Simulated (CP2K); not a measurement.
# Core excitations of methyl acetate, part 2 of 2

Wanted: line positions and strengths at the O K edge of methyl acetate.

CP2K 2026.2; core excitations of methyl acetate by linear-response TDDFT with core-valence separation.

So far. Step 2 (Geometry): The optimisation converged. Bond lengths (Å): C1–O2 1.450, O2–C3 1.367, C3–C4 1.508, C3–O5 1.219, C–H 1.093 to 1.098. Step 4 (GW2X correction, O K edge): Against PBEh(45%) in aug-cc-pVDZ, the leading lines move by +4.65 eV (O2, to 535.54) and +4.93 eV (O5, to 532.39).

**5. Another functional, O K edge**

Level of this step: core excitations by linear-response TDDFT with core-valence separation, all-electron GAPW, BHandHLYP (CP2K).

Changed: functional from PBEh(45%) to BHandHLYP.

run.inp

```
&GLOBAL
  PROJECT mol
  RUN_TYPE ENERGY
  PRINT_LEVEL LOW
  PREFERRED_DIAG_LIBRARY SCALAPACK
&END GLOBAL
&FORCE_EVAL
  &DFT
    BASIS_SET_FILE_NAME EMSL_BASIS_SETS
    POTENTIAL_FILE_NAME POTENTIAL
    AUTO_BASIS RI_XAS MEDIUM
    CHARGE 0
    &MGRID
      CUTOFF 300
      REL_CUTOFF 50
      NGRIDS 5
    &END MGRID
    &QS
      METHOD GAPW
    &END QS
    &POISSON
      PERIODIC NONE
      PSOLVER WAVELET
    &END POISSON
    &SCF
      SCF_GUESS ATOMIC
      EPS_SCF 1.0E-07
      MAX_SCF 60
    &END SCF
    &XC
      &XC_FUNCTIONAL
        &HYB_GGA_XC_BHANDHLYP
        &END HYB_GGA_XC_BHANDHLYP
      &END XC_FUNCTIONAL
      &HF
        FRACTION 0.5
        &MEMORY
          MAX_MEMORY 6000
        &END MEMORY
      &END HF
    &END XC
    &XAS_TDP
      &DONOR_STATES
        DEFINE_EXCITED BY_INDEX
        ATOM_LIST 2 5
        STATE_TYPES 1s 1s
        N_SEARCH 5
        LOCALIZE
      &END DONOR_STATES
      TAMM_DANCOFF T
      N_EXCITED 30
      GRID O 150 200
      &KERNEL
        RI_REGION 3
        &XC_FUNCTIONAL
          &HYB_GGA_XC_BHANDHLYP
          &END HYB_GGA_XC_BHANDHLYP
        &END XC_FUNCTIONAL
        &EXACT_EXCHANGE
          FRACTION 0.5
        &END EXACT_EXCHANGE
      &END KERNEL
    &END XAS_TDP
    &LOCALIZE
    &END LOCALIZE
  &END DFT
  &SUBSYS
    &CELL
      ABC 13 13 13
      PERIODIC NONE
    &END CELL
    &TOPOLOGY
      &CENTER_COORDINATES
      &END CENTER_COORDINATES
    &END TOPOLOGY
    &COORD
      C     1.851201    0.258926    0.107485
      O     0.483275    0.165731    0.579841
      C    -0.437471   -0.119639   -0.389043
      C    -1.824054   -0.204293    0.196935
      O    -0.141717   -0.280179   -1.561067
      H     1.944755    1.060112   -0.636404
      H     2.448905    0.480775    0.996115
      H     2.163882   -0.689036   -0.347849
      H    -2.542105   -0.427022   -0.596948
      H    -2.086348    0.742778    0.686048
      H    -1.860323   -0.988153    0.964888
    &END COORD
    &KIND C
      BASIS_SET aug-cc-pVDZ
      POTENTIAL ALL
    &END KIND
    &KIND O
      BASIS_SET aug-cc-pVDZ
      POTENTIAL ALL
    &END KIND
    &KIND H
      BASIS_SET aug-cc-pVDZ
      POTENTIAL ALL
    &END KIND
  &END SUBSYS
&END FORCE_EVAL
```

Launch:

```bash
> OMP_NUM_THREADS=4 cp2k.psmp -i run.inp -o run.out
```

Numbers of over 12 decimals in the logs are rounded to 6 here.

Log:

```text
 [... SCF ...]
 Total energy:                                              -268.269772
 [...]
  # Start of calculations for donor state of type 1s for atom   2 of kind O
    The following localized MO(s) have been associated with the donor state(s)
    based on the overlap with the components of a minimal STO basis:
                                             Spin   MO index     overlap(sum)
                                                1          1          0.99641
[...]
Mulliken population analysis retricted to the associated MO(s) yields:
                                                  Spin  MO index     charge
                                                     1         2      0.996
    Calculations done:
    First singlet XAS excitation energy (eV):                530.032088
  !===========================================================================!
  !     End of TDDFPT driven X-rays absorption spectroscopy calculations      !
  !===========================================================================!
 ENERGY| Total FORCE_EVAL ( QS ) energy [hartree]           -268.269772
```

Wall time 70 s (4 threads of Arm Neoverse N1, shared host); peak memory 1.9 GiB.

Against PBEh(45%) in aug-cc-pVDZ, the leading lines move by +2.74 eV (O2, to 533.63) and +2.57 eV (O5, to 530.03); the strength of O2's goes from 0.0168 to 0.0182. The next line of O2 over the strength cut lies 1.18 eV higher, against 1.41.

**6. Another basis, O K edge**

Changed: basis from aug-cc-pVDZ to aug-pc-1.

run.inp

```
&GLOBAL
  PROJECT mol
  RUN_TYPE ENERGY
  PRINT_LEVEL LOW
  PREFERRED_DIAG_LIBRARY SCALAPACK
&END GLOBAL
&FORCE_EVAL
  &DFT
    BASIS_SET_FILE_NAME EMSL_BASIS_SETS
    POTENTIAL_FILE_NAME POTENTIAL
    AUTO_BASIS RI_XAS MEDIUM
    CHARGE 0
    &MGRID
      CUTOFF 300
      REL_CUTOFF 50
      NGRIDS 5
    &END MGRID
    &QS
      METHOD GAPW
    &END QS
    &POISSON
      PERIODIC NONE
      PSOLVER WAVELET
    &END POISSON
    &SCF
      SCF_GUESS ATOMIC
      EPS_SCF 1.0E-07
      MAX_SCF 60
    &END SCF
    &XC
      &XC_FUNCTIONAL
        &HYB_GGA_XC_PBEH
          _BETA 0.45
        &END HYB_GGA_XC_PBEH
      &END XC_FUNCTIONAL
      &HF
        FRACTION 0.45
        &MEMORY
          MAX_MEMORY 6000
        &END MEMORY
      &END HF
    &END XC
    &XAS_TDP
      &DONOR_STATES
        DEFINE_EXCITED BY_INDEX
        ATOM_LIST 2 5
        STATE_TYPES 1s 1s
        N_SEARCH 5
        LOCALIZE
      &END DONOR_STATES
      TAMM_DANCOFF T
      N_EXCITED 30
      GRID O 150 200
      &KERNEL
        RI_REGION 3
        &XC_FUNCTIONAL
          &HYB_GGA_XC_PBEH
            _BETA 0.45
          &END HYB_GGA_XC_PBEH
        &END XC_FUNCTIONAL
        &EXACT_EXCHANGE
          FRACTION 0.45
        &END EXACT_EXCHANGE
      &END KERNEL
    &END XAS_TDP
    &LOCALIZE
    &END LOCALIZE
  &END DFT
  &SUBSYS
    &CELL
      ABC 13 13 13
      PERIODIC NONE
    &END CELL
    &TOPOLOGY
      &CENTER_COORDINATES
      &END CENTER_COORDINATES
    &END TOPOLOGY
    &COORD
      C     1.851201    0.258926    0.107485
      O     0.483275    0.165731    0.579841
      C    -0.437471   -0.119639   -0.389043
      C    -1.824054   -0.204293    0.196935
      O    -0.141717   -0.280179   -1.561067
      H     1.944755    1.060112   -0.636404
      H     2.448905    0.480775    0.996115
      H     2.163882   -0.689036   -0.347849
      H    -2.542105   -0.427022   -0.596948
      H    -2.086348    0.742778    0.686048
      H    -1.860323   -0.988153    0.964888
    &END COORD
    &KIND C
      BASIS_SET aug-pc-1
      POTENTIAL ALL
    &END KIND
    &KIND O
      BASIS_SET aug-pc-1
      POTENTIAL ALL
    &END KIND
    &KIND H
      BASIS_SET aug-pc-1
      POTENTIAL ALL
    &END KIND
  &END SUBSYS
&END FORCE_EVAL
```

Log:

```text
 [... SCF ...]
 Total energy:                                              -268.062469
 [...]
  # Start of calculations for donor state of type 1s for atom   2 of kind O
    The following localized MO(s) have been associated with the donor state(s)
    based on the overlap with the components of a minimal STO basis:
                                             Spin   MO index     overlap(sum)
                                                1          1          0.99528
[...]
Mulliken population analysis retricted to the associated MO(s) yields:
                                                  Spin  MO index     charge
                                                     1         2      0.995
    Calculations done:
    First singlet XAS excitation energy (eV):                526.918340
  !===========================================================================!
  !     End of TDDFPT driven X-rays absorption spectroscopy calculations      !
  !===========================================================================!
 ENERGY| Total FORCE_EVAL ( QS ) energy [hartree]           -268.062469
```

Wall time 70 s (4 threads); peak memory 1.9 GiB; 3.2 min of CPU time.

Against PBEh(45%) in aug-cc-pVDZ, the leading lines move by -0.58 eV (O2, to 530.31) and -0.54 eV (O5, to 526.92).

```tsv
atom	energy (eV)	states	strength, one atom
O2 (bonded to 2 C)	530.31	1	0.0175
	531.71	1	0.0214
	531.97	1	0.0065
	532.88	1	0.0039
O5 (bonded to C)	526.92	1	0.0420
	532.83	1	0.0029
	533.14	1	0.0015
	533.82	1	0.0031
```

**7. Full TDDFT, O K edge**

Changed: the Tamm–Dancoff approximation dropped. The orbitals of the earlier run with this functional and basis are copied in, so most of the SCF is skipped.

run.inp

```
&GLOBAL
  PROJECT mol
  RUN_TYPE ENERGY
  PRINT_LEVEL LOW
  PREFERRED_DIAG_LIBRARY SCALAPACK
&END GLOBAL
&FORCE_EVAL
  &DFT
    BASIS_SET_FILE_NAME EMSL_BASIS_SETS
    POTENTIAL_FILE_NAME POTENTIAL
    AUTO_BASIS RI_XAS MEDIUM
    CHARGE 0
    &MGRID
      CUTOFF 300
      REL_CUTOFF 50
      NGRIDS 5
    &END MGRID
    &QS
      METHOD GAPW
    &END QS
    &POISSON
      PERIODIC NONE
      PSOLVER WAVELET
    &END POISSON
    &SCF
      SCF_GUESS RESTART
      EPS_SCF 1.0E-07
      MAX_SCF 60
    &END SCF
    &XC
      &XC_FUNCTIONAL
        &HYB_GGA_XC_PBEH
          _BETA 0.45
        &END HYB_GGA_XC_PBEH
      &END XC_FUNCTIONAL
      &HF
        FRACTION 0.45
        &MEMORY
          MAX_MEMORY 6000
        &END MEMORY
      &END HF
    &END XC
    &XAS_TDP
      &DONOR_STATES
        DEFINE_EXCITED BY_INDEX
        ATOM_LIST 2 5
        STATE_TYPES 1s 1s
        N_SEARCH 5
        LOCALIZE
      &END DONOR_STATES
      TAMM_DANCOFF F
      N_EXCITED 30
      GRID O 150 200
      &KERNEL
        RI_REGION 3
        &XC_FUNCTIONAL
          &HYB_GGA_XC_PBEH
            _BETA 0.45
          &END HYB_GGA_XC_PBEH
        &END XC_FUNCTIONAL
        &EXACT_EXCHANGE
          FRACTION 0.45
        &END EXACT_EXCHANGE
      &END KERNEL
    &END XAS_TDP
    &LOCALIZE
    &END LOCALIZE
  &END DFT
  &SUBSYS
    &CELL
      ABC 13 13 13
      PERIODIC NONE
    &END CELL
    &TOPOLOGY
      &CENTER_COORDINATES
      &END CENTER_COORDINATES
    &END TOPOLOGY
    &COORD
      C     1.851201    0.258926    0.107485
      O     0.483275    0.165731    0.579841
      C    -0.437471   -0.119639   -0.389043
      C    -1.824054   -0.204293    0.196935
      O    -0.141717   -0.280179   -1.561067
      H     1.944755    1.060112   -0.636404
      H     2.448905    0.480775    0.996115
      H     2.163882   -0.689036   -0.347849
      H    -2.542105   -0.427022   -0.596948
      H    -2.086348    0.742778    0.686048
      H    -1.860323   -0.988153    0.964888
    &END COORD
    &KIND C
      BASIS_SET aug-cc-pVDZ
      POTENTIAL ALL
    &END KIND
    &KIND O
      BASIS_SET aug-cc-pVDZ
      POTENTIAL ALL
    &END KIND
    &KIND H
      BASIS_SET aug-cc-pVDZ
      POTENTIAL ALL
    &END KIND
  &END SUBSYS
&END FORCE_EVAL
```

Log:

```text
 [... SCF ...]
 Total energy:                                              -268.136435
 [...]
  # Start of calculations for donor state of type 1s for atom   2 of kind O
    The following localized MO(s) have been associated with the donor state(s)
    based on the overlap with the components of a minimal STO basis:
                                             Spin   MO index     overlap(sum)
                                                1          1          0.99638
[...]
Mulliken population analysis retricted to the associated MO(s) yields:
                                                  Spin  MO index     charge
                                                     1         2      0.996
    Calculations done:
    First singlet XAS excitation energy (eV):                527.462773
  !===========================================================================!
  !     End of TDDFPT driven X-rays absorption spectroscopy calculations      !
  !===========================================================================!
 ENERGY| Total FORCE_EVAL ( QS ) energy [hartree]           -268.136435
```

Wall time 22 s (4 threads); peak memory 1.9 GiB; 62 s of CPU time.

Against PBEh(45%) in aug-cc-pVDZ, the leading lines stay where they were.

**8. A changed run, O K edge**

In this try the input is made faulty on purpose, to show what that does.

run.inp

```
&GLOBAL
  PROJECT mol
  RUN_TYPE ENERGY
  PRINT_LEVEL LOW
  PREFERRED_DIAG_LIBRARY SCALAPACK
&END GLOBAL
&FORCE_EVAL
  &DFT
    BASIS_SET_FILE_NAME EMSL_BASIS_SETS
    POTENTIAL_FILE_NAME POTENTIAL
    AUTO_BASIS RI_XAS MEDIUM
    CHARGE 0
    &MGRID
      CUTOFF 300
      REL_CUTOFF 50
      NGRIDS 5
    &END MGRID
    &QS
      METHOD GAPW
    &END QS
    &POISSON
      PERIODIC NONE
      PSOLVER WAVELET
    &END POISSON
    &SCF
      SCF_GUESS ATOMIC
      EPS_SCF 1.0E-07
      MAX_SCF 60
    &END SCF
    &XC
      &XC_FUNCTIONAL
        &HYB_GGA_XC_PBEH
          _BETA 0.45
        &END HYB_GGA_XC_PBEH
      &END XC_FUNCTIONAL
      &HF
        FRACTION 0.45
        &MEMORY
          MAX_MEMORY 6000
        &END MEMORY
      &END HF
    &END XC
    &XAS_TDP
      &DONOR_STATES
        DEFINE_EXCITED BY_INDEX
        ATOM_LIST 2 5
        STATE_TYPES 1s 1s
        N_SEARCH 5
        LOCALIZE
      &END DONOR_STATES
      TAMM_DANCOFF T
      N_EXCITED 30
      GRID O 150 200
      &KERNEL
        RI_REGION 3
        &XC_FUNCTIONAL
          &HYB_GGA_XC_PBEH
            _BETA 0.45
          &END HYB_GGA_XC_PBEH
        &END XC_FUNCTIONAL
        &EXACT_EXCHANGE
          FRACTION 0.45
        &END EXACT_EXCHANGE
      &END KERNEL
    &END XAS_TDP
    &LOCALIZE
    &END LOCALIZE
  &END DFT
  &SUBSYS
    &CELL
      ABC 13 13 13
      PERIODIC NONE
    &END CELL
    &TOPOLOGY
      &CENTER_COORDINATES
      &END CENTER_COORDINATES
    &END TOPOLOGY
    &COORD
      C     1.851201    0.258926    0.107485
      O     0.483275    0.165731    0.579841
      C    -0.437471   -0.119639   -0.389043
      C    -1.824054   -0.204293    0.196935
      O    -0.141717   -0.280179   -1.561067
      H     1.944755    1.060112   -0.636404
      H     2.448905    0.480775    0.996115
      H     2.163882   -0.689036   -0.347849
      H    -2.542105   -0.427022   -0.596948
      H    -2.086348    0.742778    0.686048
      H    -1.860323   -0.988153    0.964888
    &END COORD
    &KIND C
      BASIS_SET 3-21G*
      POTENTIAL ALL
    &END KIND
    &KIND O
      BASIS_SET 3-21G*
      POTENTIAL ALL
    &END KIND
    &KIND H
      BASIS_SET 3-21G*
      POTENTIAL ALL
    &END KIND
  &END SUBSYS
&END FORCE_EVAL
```

Log:

```text
 [... SCF ...]
 Total energy:                                              -266.620876
 [...]
  # Start of calculations for donor state of type 1s for atom   2 of kind O
    The following localized MO(s) have been associated with the donor state(s)
    based on the overlap with the components of a minimal STO basis:
                                             Spin   MO index     overlap(sum)
                                                1          1          0.99632
[...]
Mulliken population analysis retricted to the associated MO(s) yields:
                                                  Spin  MO index     charge
                                                     1         2      0.996
    Calculations done:
    First singlet XAS excitation energy (eV):                524.548216
  !===========================================================================!
  !     End of TDDFPT driven X-rays absorption spectroscopy calculations      !
  !===========================================================================!
 ENERGY| Total FORCE_EVAL ( QS ) energy [hartree]           -266.620876
```

Wall time 38 s (4 threads); peak memory 1.3 GiB.

The input has a fault: the basis is far too small. Against PBEh(45%) in aug-cc-pVDZ, the leading lines move by -2.56 eV (O2, to 528.33) and -2.91 eV (O5, to 524.55); the strength of O2's goes from 0.0168 to 0.0152. The next line of O2 over the strength cut lies 1.54 eV higher, against 1.41.

```tsv
atom	energy (eV)	states	strength, one atom
O2 (bonded to 2 C)	528.33	1	0.0152
	529.87	1	0.0352
	532.26	1	0.0391
	533.53	1	0.0026
O5 (bonded to C)	524.55	1	0.0415
	531.53	1	0.0084
	532.00	1	0.0119
	532.76	1	0.0026
```

**9. The O K edge level by level**

```tsv
level	exact exchange (%)	O2 (eV)	O5 (eV)
PBEh(45%)	45	530.89	527.46
BHandHLYP	50	533.63	530.03
PBEh(45%) + GW2X	45	535.54	532.39
```

Leading lines.

**10. What came out**

```json
{
  "O 1s ionisation energy, PBEh(45%) + GW2X": "O2 539.01 and O5 537.71 eV",
  "O K edge, leading lines, PBEh(45%) + GW2X": "O2 535.54 eV and O5 532.39 eV"
}
```

What this shows: At the O K edge the leading line of O2 moves from 530.9 eV (PBEh(45%)) to 533.6 eV (BHandHLYP); with GW2X it lies at 535.5 eV (PBEh(45%)). At PBEh(45%) + GW2X the leading lines run from O5 (bonded to C) to O2 (bonded to 2 C) over 3.15 eV. Lines are vertical, at one geometry, with no vibrational structure. GW2X ionisation energies and lines can be off by 1 to 2 eV either way, and a good line position may hide errors that cancel. These values hold no scalar relativity, about 0.4 eV for O 1s. Rydberg lines, and the discretised continuum above threshold, depend on the basis and the box.

[Banner, clock and machine lines of the logs are left out without a mark of their own.]

[Logs are printed without paths, hosts, clocks, repeated set-up lines and the standing remarks that a program may print on its own settings, such as how far it seeks lower states.]

[Hosts, paths, dates, database ids (printed as entryN), source tags and the programs' standing remarks are cut or masked in the printed files.]
